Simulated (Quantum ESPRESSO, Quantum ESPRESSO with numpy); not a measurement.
# RbLiH2 (invented, alpha-NaFeO2 type): band edges, effective masses and transport, part 6 of 6

How do electrons and holes move in RbLiH2 (invented, alpha-NaFeO2 type)? Find the band edges, their curvature and the transport coefficients against doping.

Quantum ESPRESSO 7.5; DFT PBEsol, scalar-relativistic, plane waves, PseudoDojo norm-conserving pseudopotentials.

So far. Step 6 (Bands along a path): The path shows an indirect gap of 2.48 eV (valence top at L, conduction bottom at F). The least direct gap is 2.62 eV. Step 7 (Effective masses): The refined gap is 2.477 eV, 27 meV under the value on the ground-state mesh, which misses an extremum.

## 8. Boltzmann transport at constant relaxation time

Boltzmann transport with one relaxation time: doping only moves the chemical potential, and τ drops out of the Seebeck and Hall coefficients.

This step: DFT PBEsol, scalar-relativistic, plane waves, PseudoDojo norm-conserving pseudopotentials (Quantum ESPRESSO with numpy post-processing).

This step gave:

```
hole density-of-states mass at 300 K     : 3.7 m_e, all valleys
electron density-of-states mass at 300 K : 2 m_e, all valleys; rough where light
gap used                                 : 2.477 eV
```

Rigid bands, constant relaxation time; rows that the mesh does not resolve are left out; y agrees with x. Transport, by row, the first 40 of 48 rows:

```
T (K)  doping (cm^-3, + holes)  mu - E_VBM (eV)  S x (uV/K)  S z (uV/K)  sigma/tau x (1/(Ω m s))  sigma/tau z (1/(Ω m s))  kappa_e/tau x (W/(m K s))  kappa_e/tau z (W/(m K s))  S² sigma/tau x (W/(m K² s))  S² sigma/tau z (W/(m K² s))  R_H, B along z (cm³/C)  Lorenz number (1e-8 V²/K²)  conductivity mass (m_e)  minority/majority carriers  mean S with tau ~ 1/DOS (uV/K)
  300                 -1.00e21            2.637       -68.2         -56                  5.79e19                  1.30e19                    3.85e14                    8.70e13                      2.69e11                      4.08e10                -0.00617                        2.22                    0.656                    8.90e-46                           -48.5
  300                 -3.00e20            2.547      -128.2      -115.9                  1.80e19                  4.76e18                    1.16e14                    2.79e13                      2.96e11                      6.39e10                 -0.0207                        2.13                    0.623                    9.70e-44                           -83.7
  300                 -1.00e20            2.497      -202.6      -194.9                  6.09e18                  1.67e18                    3.71e13                    9.05e12                      2.50e11                      6.33e10                 -0.0623                           2                    0.611                    2.00e-42                          -152.5
  300                 -3.00e19            2.458        -298      -292.7                  1.84e18                  5.05e17                    1.09e13                    2.66e12                      1.63e11                      4.32e10                  -0.208                        1.94                    0.607                    3.00e-41                          -244.6
  300                 -1.00e19            2.427      -390.1      -385.6                  6.14e17                  1.69e17                    3.59e12                    8.79e11                      9.34e10                      2.51e10                  -0.624                        1.92                    0.606                    3.00e-40                          -335.5
  300                 -3.00e18            2.395        -493      -488.7                  1.84e17                  5.06e16                    1.07e12                    2.63e11                      4.48e10                      1.21e10                   -2.08                        1.92                    0.605                    3.50e-39                          -437.9
  300                 -1.00e18            2.366      -587.4      -583.1                  6.14e16                  1.69e16                    3.57e11                    8.76e10                      2.12e10                       5.73e9                   -6.24                        1.91                    0.605                    3.10e-38                          -532.2
  300                 -1.00e17            2.307      -785.7      -781.5                  6.14e15                  1.69e15                    3.57e10                     8.75e9                       3.79e9                       1.03e9                   -62.4                        1.91                    0.605                    3.20e-36                          -730.4
  300                  1.00e17           0.1935       841.4       838.6                  2.60e15                  4.07e15                    1.33e10                    2.06e10                       1.84e9                       2.86e9                    43.7                         1.7                    0.912                    3.20e-36                           806.6
  300                  1.00e18            0.134         643       640.2                  2.60e16                  4.07e16                    1.33e11                    2.06e11                      1.07e10                      1.67e10                    4.37                         1.7                    0.912                    3.20e-38                           608.2
  300                  3.00e18           0.1054       548.4       545.6                  7.80e16                  1.22e17                    4.00e11                    6.17e11                      2.34e10                      3.63e10                    1.46                         1.7                    0.913                    3.50e-39                           513.6
  300                  1.00e19           0.0739       444.8       442.1                  2.60e17                  4.06e17                    1.34e12                    2.06e12                      5.14e10                      7.94e10                   0.437                         1.7                    0.913                    3.10e-40                           410.2
  300                  3.00e19           0.0443       350.7       348.1                  7.79e17                  1.22e18                    4.04e12                    6.23e12                      9.59e10                      1.47e11                   0.145                        1.72                    0.914                    3.30e-41                           316.3
  300                  1.00e20            0.009       249.2       246.7                  2.59e18                  4.04e18                    1.38e13                    2.13e13                      1.61e11                      2.46e11                  0.0435                        1.77                    0.917                    2.50e-42                           215.2
  300                  3.00e20          -0.0314       161.6       159.6                  7.70e18                  1.19e19                    4.42e13                    6.74e13                      2.01e11                      3.03e11                  0.0143                         1.9                    0.929                    1.70e-43                             128
  300                  1.00e21          -0.1024        85.6        83.5                  2.44e19                  3.72e19                    1.62e14                    2.40e14                      1.79e11                      2.59e11                 0.00405                        2.19                    0.984                    3.40e-45                            50.5
  600                 -1.00e21            2.625      -117.9        -104                  5.70e19                  1.24e19                    6.71e14                    1.46e14                      7.93e11                      1.35e11                -0.00615                        1.96                    0.668                    4.20e-23                           -92.5
  600                 -3.00e20            2.515      -203.7      -186.8                  1.76e19                  4.22e18                    1.98e14                    4.42e13                      7.28e11                      1.47e11                 -0.0206                        1.87                    0.645                    1.10e-21                          -158.7
  600                 -1.00e20            2.444      -291.1      -274.7                  5.91e18                  1.47e18                    6.57e13                    1.47e13                      5.01e11                      1.11e11                  -0.062                        1.83                    0.637                    1.40e-20                            -240
  600                 -3.00e19            2.377      -392.1      -376.1                  1.78e18                  4.46e17                    1.96e13                    4.38e12                      2.73e11                      6.31e10                  -0.207                        1.82                    0.634                    1.70e-19                          -338.7
  600                 -1.00e19            2.318      -485.9      -470.1                  5.93e17                  1.49e17                    6.54e12                    1.46e12                      1.40e11                      3.30e10                  -0.621                        1.81                    0.633                    1.60e-18                          -431.9
  600                 -3.00e18            2.255      -589.4      -573.6                  1.78e17                  4.48e16                    1.96e12                    4.37e11                      6.19e10                      1.48e10                   -2.07                        1.81                    0.632                    1.80e-17                          -535.1
  600                 -1.00e18            2.198        -684      -668.2                  5.94e16                  1.50e16                    6.54e11                    1.46e11                      2.78e10                       6.68e9                   -6.21                        1.81                    0.632                    1.60e-16                          -629.6
  600                 -1.00e17            2.079      -882.4      -866.6                  5.94e15                  1.50e15                    6.54e10                    1.46e10                       4.62e9                       1.12e9                   -62.1                        1.81                    0.632                    1.60e-14                            -828
  600                  1.00e17           0.4365       928.1       922.3                  2.45e15                  3.73e15                    2.63e10                    3.73e10                       2.11e9                       3.17e9                    41.7                        1.74                    0.979                    1.60e-14                           879.7
  600                  1.00e18           0.3175       729.7       723.9                  2.45e16                  3.73e16                    2.63e11                    3.73e11                      1.31e10                      1.95e10                    4.17                        1.74                    0.979                    1.60e-16                           681.3
  600                  3.00e18           0.2606         635       629.2                  7.36e16                  1.12e17                    7.90e11                    1.12e12                      2.97e10                      4.42e10                    1.39                        1.74                    0.979                    1.80e-17                           586.6
  600                  1.00e19            0.198       531.4       525.6                  2.45e17                  3.72e17                    2.63e12                    3.73e12                      6.93e10                      1.03e11                   0.417                        1.74                     0.98                    1.60e-18                             483
  600                  3.00e19           0.1404       437.1       431.3                  7.35e17                  1.12e18                    7.92e12                    1.12e13                      1.40e11                      2.07e11                   0.139                        1.74                    0.981                    1.70e-19                           388.6
  600                  1.00e20           0.0751       334.7       328.7                  2.44e18                  3.70e18                    2.66e13                    3.76e13                      2.73e11                      4.00e11                  0.0415                        1.76                    0.985                    1.50e-20                             286
  600                  3.00e20           0.0099       243.9       237.6                  7.25e18                  1.09e19                    8.10e13                    1.14e14                      4.31e11                      6.17e11                  0.0137                        1.81                    0.998                    1.40e-21                           194.7
  600                  1.00e21          -0.0803         154       146.3                  2.33e19                  3.45e19                    2.76e14                    3.84e14                      5.52e11                      7.38e11                 0.00398                        1.92                     1.04                    7.30e-23                             104
  900                 -1.00e21            2.603      -153.3      -139.8                  5.60e19                  1.18e19                    9.13e14                    1.90e14                      1.32e12                      2.32e11                -0.00614                        1.81                    0.682                    2.30e-15                          -127.7
  900                 -3.00e20            2.469        -248      -231.6                  1.72e19                  3.87e18                    2.68e14                    5.71e13                      1.06e12                      2.07e11                 -0.0206                        1.72                    0.664                    4.20e-14                          -209.8
  900                 -1.00e20            2.372      -339.5      -322.5                  5.76e18                  1.32e18                    8.87e13                    1.90e13                      6.63e11                      1.38e11                 -0.0618                         1.7                    0.658                    4.40e-13                          -296.7
  900                 -3.00e19            2.275        -442      -424.9                  1.73e18                  4.02e17                    2.66e13                    5.69e12                      3.38e11                      7.25e10                  -0.206                        1.69                    0.656                    5.20e-12                          -397.6
  900                 -1.00e19            2.188      -536.3      -519.2                  5.77e17                  1.34e17                    8.85e12                    1.90e12                      1.66e11                      3.62e10                  -0.618                        1.69                    0.656                    4.80e-11                          -491.4
  900                 -3.00e18            2.094      -639.9      -622.8                  1.73e17                  4.03e16                    2.65e12                    5.69e11                      7.10e10                      1.56e10                   -2.06                        1.69                    0.656                    5.30e-10                          -594.9
  900                 -1.00e18            2.009      -734.6      -717.5                  5.78e16                  1.34e16                    8.84e11                    1.90e11                      3.12e10                       6.92e9                   -6.18                        1.69                    0.656                     4.80e-9                          -689.4
  900                 -1.00e17             1.83        -933      -915.9                  5.78e15                  1.34e15                    8.84e10                    1.90e10                       5.03e9                       1.13e9                   -61.8                        1.69                    0.655                     4.80e-7                          -887.8
```

Mean of the diagonal. Table of Seebeck coefficient by p-type doping:

```
p-type doping (cm^-3)  300 K (μV/K)  600 K (μV/K)  900 K (μV/K)
               1.0e17           840           926           978
               1.0e18           642           728           779
               3.0e18           547           633           684
               1.0e19           444           530           581
               3.0e19           350           435           486
               1.0e20           248           333           383
               3.0e20           161           242           291
               1.0e21          84.9           151           194
```

The density of states has structure finer than the step of the table below, so its rows give means over 0.2 eV, whole bins alone (the curve runs from -1.5 to 3.96 eV). Peaks (eV: height): -0.50: 4.67, 3.94: 1.99.

Table of density of states by energy, zero at the valence-band maximum; means over each step:

```
energy (eV)  density of states (states/eV/cell)
       -1.4                                1.37
       -1.2                                1.20
       -1.0                                1.01
       -0.8                                1.57
       -0.6                                3.56
       -0.4                                2.33
       -0.2                                1.36
        0.0                               0.285
        0.2                                   0
        0.4                                   0
        0.6                                   0
        0.8                                   0
        1.0                                   0
        1.2                                   0
        1.4                                   0
        1.6                                   0
        1.8                                   0
        2.0                                   0
        2.2                                   0
        2.4                              0.0152
        2.6                               0.519
        2.8                               0.774
        3.0                               0.869
        3.2                               0.965
        3.4                                1.10
        3.6                                1.33
        3.8                                1.72
```

Settings: bands on 12×12×12 points, 1083 star functions (5 a point), sums on 81×81×81; no shift of the gap.

The thermal density-of-states mass of electrons, 2 mₑ, agrees with 2.0 mₑ from the curvature and the valley count.

## 9. What came out

| Quantity | Value |
| --- | --- |
| gap | 2.477 eV, indirect |
| valence-band maximum | L |
| conduction-band minimum | F |
| electron masses (mₑ) | 0.397, 0.477, 4.63 |
| electron valleys | 3 |
| hole valleys | 3 |
| hole masses along [100], from the top branch down (mₑ) | 2.17 |
| hole masses along [001], from the top branch down (mₑ) | 0.649 |
| Seebeck coefficient at 300 K, n-type 1e19 cm⁻³ (x, y, z) | -390, -390, -386 µV/K |
| Seebeck coefficient at 300 K, p-type 1e19 cm⁻³ (x, y, z) | 445, 445, 442 µV/K |

In words: RbLiH2 (invented, alpha-NaFeO2 type) has an indirect gap of 2.48 eV at this level, from L to F, with conductivity masses of 0.62 mₑ (from the curvature) for electrons and 0.91 mₑ (thermal average) for holes. The conduction valley is strongly anisotropic: its heaviest mass is 12 times its lightest. A second conduction valley lies only 0.017 eV higher, about kT at 300 K or less and within the error of the functional, so it shares the electrons and the place of the minimum is not settled. At 1e20 cm⁻³ and 300 K the power factor over τ is about equal for electrons and holes. Between 1e17 and 1e18 cm⁻³ the Seebeck coefficient of holes falls by 198 µV/K, the (k/e) ln 10 = 198 µV/K a decade of a non-degenerate gas. The order of the valleys is fragile: by their volume potentials in PBEsol the Γ valley drops below the F valley at a volume change of about +1.5 %, while the starting entry lies at +2.3 %, beyond that point. Semilocal functionals usually give gaps that are too small, and light masses that are too light along with them. Spin–orbit coupling is left out, which can shift and split bands of the heavier elements. The structure was built on a prototype and is not known to exist; its stability against other structures was not tested. An elastic constant combination is negative: this structure is mechanically unstable.

Measured cost of this study's runs, whether or not they are used above (Quantum ESPRESSO's pw.x, PBEsol, RbLiH2, 4 atoms, cutoff 74 Ry), all on 4 MPI ranks of Arm Neoverse V1, shared host:

| run | k-mesh | dense mesh | runs | wall time |
| --- | --- | --- | --- | --- |
| SCF | 6×6×6 | – | 1 | 17 s |
| cell relaxation | 9×9×9 | – | 1 | 13 min |
| SCF | 9×9×9 | – | 1 | 54 s |
| states at fixed density | 12×12×12 | 12×12×12 | 1 | 2.2 min |
| bands at fixed density | – | – | 2 | 41 s to 3.4 min each |

Each time is that of one step. Some steps read the files of earlier runs, which need not all be listed here.

[Launcher and loader lines and one remark on files are left out of these logs.]

[Logs are printed without paths, hosts, clocks, repeated set-up lines and the standing remarks that a program may print on its own settings, such as how far it seeks lower states.]

[Hosts, paths, dates, database ids (printed as entryN), source tags and the programs' standing remarks are cut or masked in the printed files.]
